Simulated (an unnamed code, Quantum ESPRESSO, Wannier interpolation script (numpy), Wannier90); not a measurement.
# Turning the moments of 1 ML V on Au(001), 1 substrate layers, part 2 of 2

Aim: see how the Hall vector of 1 ML V on Au(001), 1 substrate layers follows the direction of the moments.

unnamed code; PBE, plane waves, spinors with spin–orbit coupling; Wannier interpolation.

So far. Step 4 (Sums over the zone): On the meshes from coarse to fine the spin Hall component z:xy at 300 K reads 0.512, 0.507 and 0.507 (hbar/e) e²/h. The last step changes it by under 1 %, so at the Fermi energy the sum has settled for this model. Step 5 (SCF on spinors, the unnamed code): The run ends ferromagnetic, in the typed pattern.

### Step 6. The Wannier set

Level of this step: PBE plane-wave DFT on spinors with spin-orbit coupling, norm-conserving fully relativistic potentials; Wannier functions (unnamed code).

The Wannier step is made anew for this run.

Trial orbitals: Au 6s, Au 6p, Au 5d, V 4s, V 4p and V 3d (36 spinor functions). The windows are counted from the Fermi energy of the run before: outer to 38.0 eV above it, frozen to 3.0 eV.

input.yaml

```yaml
crystal:
  lattice:
    - [2.877925, 0.0, 0.0]
    - [0.0, 2.877925, 0.0]
    - [0.0, 0.0, 15.89246]
  atoms:
    - { symbol: Au, position: [0.0, 0.0, 0.44046] }
    - { symbol: V, position: [0.5, 0.5, 0.55954], spin: 1.5, spin_axis: [1.0, 0.0, 0.0] }
kpoints:
  mp_grid: { grid: [7, 7, 1] }
scf:
  occupations: { method: fermi_dirac, width: 0.05 }
  n_extra_bands: 22
  max_iter: 120
hamiltonian:
  xc: pbe
  pseudopotentials: { kind: nc_fr }
magnetization:
  noncollinear: true
  spin_orbit: true
basis:
  ecutwfc: 910.0
checkpoint:
  read: ck
  post_process_only: true
output:
  wannier:
    kmesh: [5, 5, 1]
    projections:
      - { species: Au, l: s, shell: 6 }
      - { species: Au, l: p, shell: 6 }
      - { species: Au, l: d, shell: 5 }
      - { species: V, l: s, shell: 4 }
      - { species: V, l: p, shell: 4 }
      - { species: V, l: d, shell: 3 }
    seedname: w
    disentanglement:
      window: [-6.59, 39.22]
      frozen_window: [-6.59, 4.22]
      conv_tol: 1.0e-07
      mix: 0.5
    minimise: true
    conv_tol: 1.0e-05
    max_iter: 1500
    write_tb: true
    ahc: { kmesh: [15, 15, 1], sigma_tolerance_s_per_cm: 50.0 }
```

Started as:

```
$ dft run input.yaml --threads 2 --pin off --max-ram 6144MiB --backend cpu --events-out ev --progress --plain --runs-dir out
```

Numbers of over 12 decimals in the logs are rounded to 6 here.

Log:

```text
[...]
Au: the file doesn't list 6p, so it is added from the neutral free atom
V: the file doesn't list 4p, so it is added from the neutral free atom
[...]
Crystal: 2 atoms, lattice volume = 131.629 Å³
Basis set: ecut = 910 eV, 8111 PW (Γ)
Bands: 54, of which v1, the nominal top of the filled ones, is band 32 counted from 1 (31 counted from 0)
Symmetry: 2 space group operations + 2 with time reversal
[...]
--- Band table (eV; the first three rows and the last of 28) ---
  k-point 0: bands = [... 28 lower, -1.0968, -0.9985, -0.3885, 0.2630, 1.5433, 1.5459, 1.5987, 2.0406, ... 18 higher]
  k-point 1: bands = [... 28 lower, -0.9318, -0.7852, 0.1025, 0.3373, 1.1645, 1.5619, 1.7854, 1.8803, ... 18 higher]
  k-point 2: bands = [... 28 lower, -0.7043, -0.2492, 0.4700, 0.9589, 1.4658, 1.5008, 1.6657, 2.0097, ... 18 higher]
  k-point 27: bands = [... 28 lower, -0.2024, 0.0583, 0.5644, 1.2099, 1.6851, 1.7570, 1.9482, 2.4140, ... 18 higher]
[...]
[key lines of the parts left out:]
Magnetization: |M| = 3.1549 μB,  M = (+3.1549, -0.0000, -0.0000) μB
Free energy (F): -6025.479357 eV
Fermi energy:    1.218253 eV
```

Elapsed: 13 min, on 2 threads of Arm Neoverse V2, shared host; peak memory 2.7 GiB.

This step gave:

```
gauge-invariant spread                         : 29.51 Å²
total spread                                   : 33.75 Å²
line searches of the spread                    : 53
subspace iterations                            : 3579
mean miss of frozen states between mesh points : 0.01406 eV
```

The run warns that some states missed the solver's threshold; the test on the path below shows whether that reached the model.

### Step 7. Berry-phase sums

The script again builds its own model from the overlaps and sums it.

berry.in

```
seed = w
model = projections
fermi_energy = 1.21825
temperature = 300
threads = 2
electrons = 16
moments = 0.088 -0.000 0.000  2.317 -0.000 -0.000
meshes = 55 55 1  120 120 1  180 180 1
reduce_mesh = true
outer_window = -6.59 38.98
frozen_window = -6.59 4.22
subspace_iterations = 15
spread_steps = 150
start = atomic
l_leaves_out = 2 5  # p shells of the metals
broadening = 0.05
plane = -0.5 -0.5 -0.0  1 0 0  0 1 0
plane_points = 61
node_window = 0.2
node_mesh = 14
tight_binding_limit = true
bands_file = bands.tsv
path = 0 0 0  0 0.5 0  0.5 0.5 0  0 0 0
check_window = 1.5
```

Started as:

```
$ python berry.py berry.in
```

Log:

```text
Wannier interpolation of Berry-phase quantities

 bands 183, functions 36, k-points 25 (5 5 1), neighbours 6
 states in the outer window: 143 to 166; frozen: 21 to 26
 subspace: Omega_I = 30.4704 A^2 after 15 iterations; least singular value of the projections 9.80e-02; spread descent 150 steps; share on the trial orbitals 0.9608
 total spread 39.1655 A^2
   n      centre (A)                     spread (A^2)
   1   -0.0411    0.0097    7.0744     0.7933
   2    0.0445   -0.0182    7.0546     0.8018
   3   -0.2406    0.1793    6.0211     1.4139
   4    0.2102   -0.1580    5.9633     1.4271
   5    0.4943    0.1476    6.5936     1.1993
   6   -0.4205   -0.1909    6.6675     1.1326
[...]
sums are averaged over 4 operations of the point group (2 with time reversal)
 Fermi level of the model for 16 electrons at 300 K: 1.2437 eV (+25 meV from the typed one)

 bands on the path within 1.5 eV of the Fermi level: miss against the run's own, r.m.s. 18.6 meV, largest 143 meV (705 levels)
 model ready after 14 s

 anomalous Hall conductivity at the Fermi level (S/cm)
   mesh            T = 0: yz          zx          xy    |  T: yz          zx          xy       seconds   points summed
   55   55    1         14.1         0.0         0.0  |        15.8         0.0         0.0       3.7      3025
  120  120    1         15.5         0.0         0.0  |        15.9         0.0         0.0       9.2      7800
  180  180    1         15.4         0.0         0.0  |        15.8         0.0         0.0      20.1     17100
 mesh 55 55 1: spin Hall z:xy x:yz y:zx     443.5       3.6     -33.6; orbital     980.2    -244.6      -6.3; Nernst   0.034   0.000   0.000
 mesh 120 120 1: spin Hall z:xy x:yz y:zx     409.9       3.7     -33.5; orbital     958.8    -244.5       6.8; Nernst   0.025   0.000   0.000
 mesh 180 180 1: spin Hall z:xy x:yz y:zx     409.7       3.7     -34.7; orbital     958.7    -244.6       9.6; Nernst   0.023   0.000   0.000
 without the off-diagonal position elements, mesh 120 120 1, at T:        16.4         0.0         0.0
 largest part removed by the averaging on the shifted mesh 55 55 1 (noise of model and mesh): ahc 16, shc 21, ohc 8

 at the Fermi level, T = 300 K: states below 16.000, density of states 3.487 /eV a cell
 anomalous Nernst conductivity yz zx xy (A/(m K)):     0.023     0.000     0.000
 plasma energies xx yy zz (eV):    2.514    2.521    0.000
 spin moment of the model (muB):    3.139    0.000    0.000
 orbital moment about the atoms (muB):  -0.0311   0.0000   0.0000
 spin Hall conductivity ((hbar/e) S/cm); rows current, columns field
   x         0.0        0.0        0.0
             0.0        0.0        3.7
             0.0       17.9        0.0
   y         0.0        0.0       -7.6
             0.0        0.0        0.0
           -34.7        0.0        0.0
   z         0.0      409.7        0.0
          -364.7        0.0        0.0
             0.0        0.0        0.0
 orbital (atom-centred) Hall conductivity ((hbar/e) S/cm); rows current, columns field
   x         0.0        0.0        0.0
             0.0        0.0     -244.6
             0.0      -40.3        0.0
   y         0.0        0.0      242.8
             0.0        0.0        0.0
             9.6        0.0        0.0
   z         0.0      958.7        0.0
          -872.6        0.0        0.0
             0.0        0.0        0.0
 Berry curvature dipole D_ab:   0.0000  -0.0141   0.0000   0.0138   0.0000   0.0000   0.0000   0.0000   0.0000

[...]
curvature map on 61 x 61 points: largest |Omega| x y z (A^2)       42.6       37.4      213.4

 touching points of neighbouring bands within 0.2 eV: 0 found (1 s; the search isn't exhaustive)
    k (fractional)              lower band  E-EF (eV)  Chern number

 done after 57 s
```

Elapsed: 57 s, on 2 threads; peak memory 0.42 GiB; 1.7 min of CPU time.

Counting electrons on the dense mesh moves the Fermi energy by +25 meV from the typed one; the mesh and smearing of the self-consistent run and the miss of the model all enter. All sums of the script use the moved value.

The model follows the run's bands within 1.5 eV of the Fermi energy to 19 meV r.m.s. and 143 meV at worst, inside the 50 and 400 meV that were set as limits.

The magnetic point group allows no Hall current in the plane, so the Hall and Nernst sums vanish at every filling.

### Step 8. The runs together

```
                          run  Hall conductance, xy (e²/h)  Nernst conductance, xy (nA/K)  miss along the path near the Fermi energy, r.m.s. (eV)  core-minutes
spin along (0.00, 0.00, 1.00)                        0.178                           2.53                                                  0.0201            18
spin along (1.00, 0.00, 0.00)                            0                              0                                                  0.0186            35
```

### Step 9. What came out

- Hall conductance, xy, spin along (0.00, 0.00, 1.00): 0.178 e²/h, in doubt
- Hall conductance, xy, spin along (1.00, 0.00, 0.00): 0 e²/h

In words: The sheet's Hall conductance is 0.178 e²/h with the spin along the normal and 0 e²/h with it in the plane, where the symmetry of this direction forbids it at every filling. In doubt for spin along (0.00, 0.00, 1.00): the Hall value (not converged in the mesh). The free energy is lowest for spin along (0.00, 0.00, 1.00), by 3.9 meV a cell; on these meshes that difference is a rough guide at best. Only the intrinsic part is computed; wherever there are carriers, scattering adds side-jump and skew parts of either sign. The typed magnetic state was kept; it was not shown to be the lowest, and a real sample may order otherwise. The atoms were not relaxed.

[Logs and program files are shortened in this print: banners, set-up blocks, solver, clock and traceback lines can be left out without a mark of their own.]

[Logs are printed without paths, hosts, clocks, repeated set-up lines and the standing remarks that a program may print on its own settings, such as how far it seeks lower states.]

[Hosts, paths, dates, database ids (printed as entryN), source tags and the programs' standing remarks are cut or masked in the printed files.]

[Where a cell is said to come from a database of computed structures, the database is the Materials Project.]

[Lattice constants of own cells that a recipe calls measured were typed without a cited source.]

[This study's Quantum ESPRESSO runs used version 7.5.]
